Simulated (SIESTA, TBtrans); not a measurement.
**Green-function transport: 13 atomic layers of AlP(001), P-terminated, between Fe(100) leads (partly relaxed at zero bias, lead layers held)**

Aim: how much does the transmission of 13 atomic layers of AlP(001), P-terminated, between Fe(100) leads (partly relaxed at zero bias, lead layers held) hang on the level of theory, and what does each level cost? The current runs along the third cell vector; the first and last atoms are layers of the leads.

Method: PBE, numerical atomic orbitals (DZP), PseudoDojo norm-conserving files converted to PSML; other levels are named step by step, in the first sound run; inputs show where later runs differ, in SIESTA 5.4.2 and TBtrans 5.4.2.

Report form: the programs' logs are mostly left out.

**1. Set-up**

The cell holds 47 atoms: 34 Fe, 7 P and 6 Al. Cell: a = 4.002 Å, b = 4.002 Å, c = 41.661 Å, α = 90.0°, β = 90.0°, γ = 90.0°. Regions: left electrode layer, 12 atoms (12 Fe); scattering region, 23 atoms (10 Fe, 7 P and 6 Al); right electrode layer, 12 atoms (12 Fe). The structure's axis is c.

**2. Relaxing the channel**

The cell was put together by a script, and a conductance hangs on how the channel binds, so the channel relaxes first, in a cell of fixed length. The input lists the atoms that are held; the electrode layers are among them, since they must match the electrode run.

Contents of RELAX.fdf:

```
SystemLabel RELAX
NumberOfAtoms 47
NumberOfSpecies 3
%block ChemicalSpeciesLabel
  1 26 Fe
  2 15 P
  3 13 Al
%endblock ChemicalSpeciesLabel
LatticeConstant 1.0 Ang
%block LatticeVectors
  4.002224 0.000000 0.000000
  0.000000 4.002224 0.000000
  0.000000 0.000000 41.660825
%endblock LatticeVectors
AtomicCoordinatesFormat Ang
%block AtomicCoordinatesAndAtomicSpecies
  0.000000 0.000000 0.707500 1
  2.001112 2.001112 0.707500 1
  2.001112 0.000000 2.122500 1
  0.000000 2.001112 2.122500 1
  0.000000 0.000000 3.537500 1
  2.001112 2.001112 3.537500 1
  2.001112 0.000000 4.952500 1
  0.000000 2.001112 4.952500 1
  0.000000 0.000000 6.367500 1
  2.001112 2.001112 6.367500 1
  2.001112 0.000000 7.782500 1
  0.000000 2.001112 7.782500 1
  0.000000 0.000000 9.197500 1
  2.001112 2.001112 9.197500 1
  2.001112 0.000000 10.612500 1
  0.000000 2.001112 10.612500 1
  0.000000 0.000000 12.060412 2
  2.001112 0.000000 13.404162 3
  2.001112 2.001112 14.747912 2
  0.000000 2.001112 16.091662 3
  0.000000 0.000000 17.435412 2
  2.001112 0.000000 18.779162 3
  2.001112 2.001112 20.122912 2
  0.000000 2.001112 21.466662 3
  0.000000 0.000000 22.810412 2
  2.001112 0.000000 24.154162 3
  2.001112 2.001112 25.497912 2
  0.000000 2.001112 26.841662 3
  0.000000 0.000000 28.185412 2
  2.001112 0.000000 29.633325 1
  0.000000 2.001112 29.633325 1
  0.000000 0.000000 31.048325 1
  2.001112 2.001112 31.048325 1
  2.001112 0.000000 32.463325 1
  0.000000 2.001112 32.463325 1
  0.000000 0.000000 33.878325 1
  2.001112 2.001112 33.878325 1
  2.001112 0.000000 35.293325 1
  0.000000 2.001112 35.293325 1
  0.000000 0.000000 36.708325 1
  2.001112 2.001112 36.708325 1
  2.001112 0.000000 38.123325 1
  0.000000 2.001112 38.123325 1
  0.000000 0.000000 39.538325 1
  2.001112 2.001112 39.538325 1
  2.001112 0.000000 40.953325 1
  0.000000 2.001112 40.953325 1
%endblock AtomicCoordinatesAndAtomicSpecies
%block DM.InitSpin
  1 2.50
  2 2.50
  3 2.50
  4 2.50
  5 2.50
  6 2.50
  7 2.50
  8 2.50
  9 2.50
  10 2.50
  11 2.50
  12 2.50
  13 2.50
  14 2.50
  15 2.50
  16 2.50
  30 2.50
  31 2.50
  32 2.50
  33 2.50
  34 2.50
  35 2.50
  36 2.50
  37 2.50
  38 2.50
  39 2.50
  40 2.50
  41 2.50
  42 2.50
  43 2.50
  44 2.50
  45 2.50
  46 2.50
  47 2.50
%endblock DM.InitSpin
XC.Functional GGA
XC.Authors PBE
PAO.BasisSize DZP
PAO.EnergyShift 0.01 Ry
PAO.SplitNorm 0.15
Mesh.Cutoff 200 Ry
ElectronicTemperature 1200 K
Spin polarized
MaxSCFIterations 100
SCF.MustConverge false
SCF.DM.Tolerance 0.001
SCF.H.Tolerance 0.01 eV
SCF.Mixer.Method Pulay
SCF.Mixer.Weight 0.1
SCF.Mixer.History 8
WriteMullikenPop 1
%block kgrid.MonkhorstPack
  3 0 0 0.0
  0 3 0 0.0
  0 0 1 0.0
%endblock kgrid.MonkhorstPack
MD.TypeOfRun Broyden
MD.Steps 14
MD.MaxForceTol 0.1 eV/Ang
MD.MaxDispl 0.15 Ang
Geometry.Must.Converge false
WriteForces true
WriteMDXmol true
%block Geometry.Constraints
  atom [1 -- 12]
  atom [36 -- 47]
%endblock Geometry.Constraints
```

Launch:

```bash
OMP_NUM_THREADS=1 mpirun -n 4 siesta RELAX.fdf > relax.out
```

Elapsed: 63 min, on 4 MPI ranks of Arm Neoverse V2, shared host; peak memory 1.3 GiB.

Step by step:

```
step  energy less that of the first step (eV)
   1                                   0.0000
   3                                  -0.4440
   4                                  -0.4642
   6                                  -0.6005
   7                                  -0.6097
   9                                  -0.6171
  10                                  -0.6361
  12                                  -0.6593
  13                                  -0.6606
  15                                  -0.6608
```

The atoms that moved most (Å):

```
atom     dx     dy      dz  length
 P17  0.000  0.000  -0.305   0.305
 P29  0.000  0.000   0.297   0.297
Al18  0.000  0.000  -0.113   0.113
Al28  0.000  0.000   0.109   0.109
Fe31  0.000  0.000  -0.094   0.094
 P19  0.000  0.000  -0.091   0.091
 P27  0.000  0.000   0.089   0.089
Fe15  0.000  0.000   0.074   0.074
```

Numbers from this step:

| Quantity | Value |
| --- | --- |
| free energy | -117630.9411 eV |
| Fermi energy | -4.389 eV |
| orbitals | 815 |
| largest force component on a free atom | 0.1079 eV/Å |
| geometry steps | 15 |

Mulliken moment by element, in μB:

```
element  atoms   mean  spread (r.m.s.)  least  largest
     Fe     34   2.24             0.12   1.78     2.40
      P      7  -0.03             0.04  -0.09     0.00
     Al      6  -0.02             0.02  -0.04     0.00
```

The atoms farthest from the mean of their element:

```
atom        x, y, z (Å)  Mulliken moment (μB)
Fe31  0.00, 2.00, 29.54                  1.78
Fe15  2.00, 0.00, 10.69                  1.83
Fe13   0.00, 0.00, 9.23                  2.40
Fe34  2.00, 0.00, 32.42                  2.39
Fe32  0.00, 0.00, 31.00                  2.39
Fe14   2.00, 2.00, 9.24                  2.38
Fe33  2.00, 2.00, 30.98                  2.36
Fe12   0.00, 2.00, 7.78                  2.36
```

The relaxation ended short of its force limit, so this structure is only partly relaxed.

The path lists 10 of the run's 15 geometries, picked evenly, with step numbers rebuilt afterwards that can be off by one.

**3. One principal layer of the lead**

This step: PBE, numerical atomic orbitals (DZP), PseudoDojo norm-conserving files converted to PSML; periodic bulk run (SIESTA 5.4.2).

System of this step: principal layer of the lead. The cell holds 12 atoms: 12 Fe. Its edges and angles: a = 4.002 Å, b = 4.002 Å, c = 8.490 Å, α = 90.0°, β = 90.0°, γ = 90.0°. The structure's axis is c.

The half-infinite leads enter through self-energies, which come from the Hamiltonian of one bulk principal layer. This run also gives the lead's Fermi level, to which the junction is matched.

Contents of ELEC.fdf:

```
SystemLabel ELEC
NumberOfAtoms 12
NumberOfSpecies 3
%block ChemicalSpeciesLabel
  1 26 Fe
  2 15 P
  3 13 Al
%endblock ChemicalSpeciesLabel
LatticeConstant 1.0 Ang
%block LatticeVectors
  4.002224 0.000000 0.000000
  0.000000 4.002224 0.000000
  0.000000 0.000000 8.490000
%endblock LatticeVectors
AtomicCoordinatesFormat Ang
%block AtomicCoordinatesAndAtomicSpecies
  0.000000 0.000000 0.707500 1
  2.001112 2.001112 0.707500 1
  2.001112 0.000000 2.122500 1
  0.000000 2.001112 2.122500 1
  0.000000 0.000000 3.537500 1
  2.001112 2.001112 3.537500 1
  2.001112 0.000000 4.952500 1
  0.000000 2.001112 4.952500 1
  0.000000 0.000000 6.367500 1
  2.001112 2.001112 6.367500 1
  2.001112 0.000000 7.782500 1
  0.000000 2.001112 7.782500 1
%endblock AtomicCoordinatesAndAtomicSpecies
%block DM.InitSpin
  1 2.50
  2 2.50
  3 2.50
  4 2.50
  5 2.50
  6 2.50
  7 2.50
  8 2.50
  9 2.50
  10 2.50
  11 2.50
  12 2.50
%endblock DM.InitSpin
XC.Functional GGA
XC.Authors PBE
PAO.BasisSize DZP
PAO.EnergyShift 0.01 Ry
PAO.SplitNorm 0.15
Mesh.Cutoff 300 Ry
ElectronicTemperature 300 K
Spin polarized
MaxSCFIterations 200
SCF.MustConverge true
SCF.DM.Tolerance 0.0001
SCF.H.Tolerance 0.001 eV
SCF.Mixer.Method Pulay
SCF.Mixer.Weight 0.05
SCF.Mixer.History 10
WriteMullikenPop 1
%block kgrid.MonkhorstPack
  6 0 0 0.0
  0 6 0 0.0
  0 0 12 0.0
%endblock kgrid.MonkhorstPack
Diag.ParallelOverK true
TS.HS.Save true
TS.DE.Save true
```

Launch:

```bash
OMP_NUM_THREADS=1 mpirun -n 4 siesta ELEC.fdf > periodic.lead.out
```

It took 81 s on 4 MPI ranks; peak memory 0.94 GiB.

This step gave:

| Property | Result |
| --- | --- |
| free energy | -40915.9490 eV |
| Fermi energy | -4.727 eV |
| orbitals | 228 |
| largest coupling past the next principal layer | 0 eV |

Mulliken moment by atom:

```
atom  Mulliken moment (μB)
 Fe1                  2.22
 Fe2                  2.22
 Fe3                  2.22
 Fe4                  2.22
 Fe5                  2.22
 Fe6                  2.22
 Fe7                  2.22
 Fe8                  2.22
 Fe9                  2.22
Fe10                  2.22
Fe11                  2.22
Fe12                  2.22
```

SIESTA lists orbital radii in bohr. The longest on the lead's atoms, 6.58 bohr, is 3.48 Å, so two such orbitals overlap up to 6.96 Å; the nearest atoms of layers two apart are 10.11 Å apart. The projectors of the pseudopotentials let the Hamiltonian reach a little farther than the overlap.

The open system couples each principal layer to its neighbours alone. The stored Hamiltonian has no element past the next layer.

**4. Self-consistent junction, 0 V, case PBE, DZP, periodic**

This step: PBE, numerical atomic orbitals (DZP), PseudoDojo norm-conserving files converted to PSML; periodic run of the junction (SIESTA 5.4.2).

System of this step: 13 atomic layers of AlP(001), P-terminated, between Fe(100) leads as built, then partly relaxed. The cell holds 47 atoms: 34 Fe, 7 P and 6 Al. Cell: a = 4.002 Å, b = 4.002 Å, c = 41.661 Å, α = 90.0°, β = 90.0°, γ = 90.0°. Regions: left electrode layer, 12 atoms (12 Fe); scattering region, 23 atoms (10 Fe, 7 P and 6 Al); right electrode layer, 12 atoms (12 Fe). The structure's axis is c.

The junction runs as a periodic cell, and its Hamiltonian is saved for the transmission.

Contents of DEV.fdf:

```
SystemLabel DEV
NumberOfAtoms 47
NumberOfSpecies 3
%block ChemicalSpeciesLabel
  1 26 Fe
  2 15 P
  3 13 Al
%endblock ChemicalSpeciesLabel
LatticeConstant 1.0 Ang
%block LatticeVectors
  4.002224 0.000000 0.000000
  0.000000 4.002224 0.000000
  0.000000 0.000000 41.660825
%endblock LatticeVectors
AtomicCoordinatesFormat Ang
%block AtomicCoordinatesAndAtomicSpecies
  0.000000 0.000000 0.707500 1
  2.001112 2.001112 0.707500 1
  2.001112 0.000000 2.122500 1
  0.000000 2.001112 2.122500 1
  0.000000 0.000000 3.537500 1
  2.001112 2.001112 3.537500 1
  2.001112 0.000000 4.952500 1
  0.000000 2.001112 4.952500 1
  0.000000 0.000000 6.367500 1
  2.001112 2.001112 6.367500 1
  2.001112 0.000000 7.782500 1
  0.000000 2.001112 7.782500 1
  0.000000 -0.000000 9.228246 1
  2.001112 2.001112 9.236173 1
  2.001112 0.000000 10.686308 1
  -0.000000 2.001112 10.622197 1
  0.000000 0.000000 11.754980 2
  2.001112 0.000000 13.291187 3
  2.001112 2.001112 14.657321 2
  0.000000 2.001112 16.036652 3
  -0.000000 -0.000000 17.405916 2
  2.001112 -0.000000 18.766748 3
  2.001112 2.001112 20.122673 2
  -0.000000 2.001112 21.479320 3
  -0.000000 0.000000 22.839676 2
  2.001112 -0.000000 24.209003 3
  2.001112 2.001112 25.586925 2
  -0.000000 2.001112 26.950588 3
  0.000001 0.000001 28.481957 2
  2.001119 -0.000008 29.601807 1
  0.000007 2.001104 29.539170 1
  -0.000009 0.000000 31.002391 1
  2.001032 2.001108 30.979790 1
  2.001049 0.000063 32.423991 1
  -0.000413 2.001626 32.433206 1
  0.000000 0.000000 33.878325 1
  2.001112 2.001112 33.878325 1
  2.001112 0.000000 35.293325 1
  0.000000 2.001112 35.293325 1
  0.000000 0.000000 36.708325 1
  2.001112 2.001112 36.708325 1
  2.001112 0.000000 38.123325 1
  0.000000 2.001112 38.123325 1
  0.000000 0.000000 39.538325 1
  2.001112 2.001112 39.538325 1
  2.001112 0.000000 40.953325 1
  0.000000 2.001112 40.953325 1
%endblock AtomicCoordinatesAndAtomicSpecies
%block DM.InitSpin
  1 2.50
  2 2.50
  3 2.50
  4 2.50
  5 2.50
  6 2.50
  7 2.50
  8 2.50
  9 2.50
  10 2.50
  11 2.50
  12 2.50
  13 2.50
  14 2.50
  15 2.50
  16 2.50
  30 2.50
  31 2.50
  32 2.50
  33 2.50
  34 2.50
  35 2.50
  36 2.50
  37 2.50
  38 2.50
  39 2.50
  40 2.50
  41 2.50
  42 2.50
  43 2.50
  44 2.50
  45 2.50
  46 2.50
  47 2.50
%endblock DM.InitSpin
XC.Functional GGA
XC.Authors PBE
PAO.BasisSize DZP
PAO.EnergyShift 0.01 Ry
PAO.SplitNorm 0.15
Mesh.Cutoff 300 Ry
ElectronicTemperature 300 K
Spin polarized
MaxSCFIterations 200
SCF.MustConverge true
SCF.DM.Tolerance 0.0001
SCF.H.Tolerance 0.001 eV
SCF.Mixer.Method Pulay
SCF.Mixer.Weight 0.05
SCF.Mixer.History 10
WriteMullikenPop 1
%block kgrid.MonkhorstPack
  6 0 0 0.0
  0 6 0 0.0
  0 0 2 0.0
%endblock kgrid.MonkhorstPack
%block TS.Elecs
  Left
  Right
%endblock TS.Elecs
%block TS.Elec.Left
  HS ELEC.TSHS
  DM-init bulk
  chemical-potential Left
  semi-inf-direction -A3
  electrode-position 1
  bulk true
  Eta 0.0001 eV
  Out-of-core true
  tbt.Out-of-core false
%endblock TS.Elec.Left
%block TS.Elec.Right
  HS ELEC.TSHS
  DM-init bulk
  chemical-potential Right
  semi-inf-direction +A3
  electrode-position end -1
  bulk true
  Eta 0.0001 eV
  Out-of-core true
  tbt.Out-of-core false
%endblock TS.Elec.Right
%block TS.ChemPots
  Left
  Right
%endblock TS.ChemPots
%block TS.ChemPot.Left
  mu V/2
  contour.eq
    begin
      C-Left
      T-Left
    end
%endblock TS.ChemPot.Left
%block TS.Contour.C-Left
  part circle
  from -110.0 eV + V/2 to -10 kT + V/2
  points 40
  method g-legendre
%endblock TS.Contour.C-Left
%block TS.Contour.T-Left
  part tail
  from prev to inf
  points 10
  method g-fermi
%endblock TS.Contour.T-Left
%block TS.ChemPot.Right
  mu -V/2
  contour.eq
    begin
      C-Right
      T-Right
    end
%endblock TS.ChemPot.Right
%block TS.Contour.C-Right
  part circle
  from -110.0 eV - V/2 to -10 kT - V/2
  points 40
  method g-legendre
%endblock TS.Contour.C-Right
%block TS.Contour.T-Right
  part tail
  from prev to inf
  points 10
  method g-fermi
%endblock TS.Contour.T-Right
TS.Elecs.Neglect.Principal true
TS.Contours.Eq.Pole 2.5 eV
%block TS.Contours.nEq
  neq
%endblock TS.Contours.nEq
%block TS.Contour.nEq.neq
  part line
  from -|V|/2 - 5 kT to |V|/2 + 5 kT
  delta 0.02 eV
  method mid-rule
%endblock TS.Contour.nEq.neq
Diag.ParallelOverK true
SaveElectrostaticPotential true
DM.UseSaveDM true
SolutionMethod diagon
TS.HS.Save true
```

Launch:

```bash
OMP_NUM_THREADS=1 mpirun -n 4 siesta DEV.fdf > periodic.scf0.out
```

Wall time 65 min (4 MPI ranks); peak memory 2 GiB.

Numbers from this step:

```yaml
free_energy: -117630.2927 eV
fermi_energy: -4.438 eV
orbitals: 815
```

Mulliken moment by element, in μB:

```
element  atoms   mean  spread (r.m.s.)  least  largest
     Fe     34   2.22             0.17   1.57     2.40
      P      7  -0.03             0.04  -0.10     0.00
     Al      6  -0.02             0.02  -0.04     0.00
```

The atoms farthest from the mean of their element:

```
atom        x, y, z (Å)  Mulliken moment (μB)
Fe31  0.00, 2.00, 29.54                  1.57
Fe15  2.00, 0.00, 10.69                  1.66
Fe34  2.00, 0.00, 32.42                  2.40
Fe13   0.00, 0.00, 9.23                  2.38
Fe32  0.00, 0.00, 31.00                  2.37
Fe35  0.00, 2.00, 32.43                  2.37
Fe12   0.00, 2.00, 7.78                  2.37
Fe14   2.00, 2.00, 9.24                  2.35
```

This run is periodic; the leads' self-energies come in only at the next step.

(Continued in part 2 of 3.)

[Logs are printed without paths, hosts, clocks, repeated set-up lines and the standing remarks that a program may print on its own settings, such as how far it seeks lower states.]

[Hosts, paths, dates, database ids (printed as entryN), source tags and the programs' standing remarks are cut or masked in the printed files.]
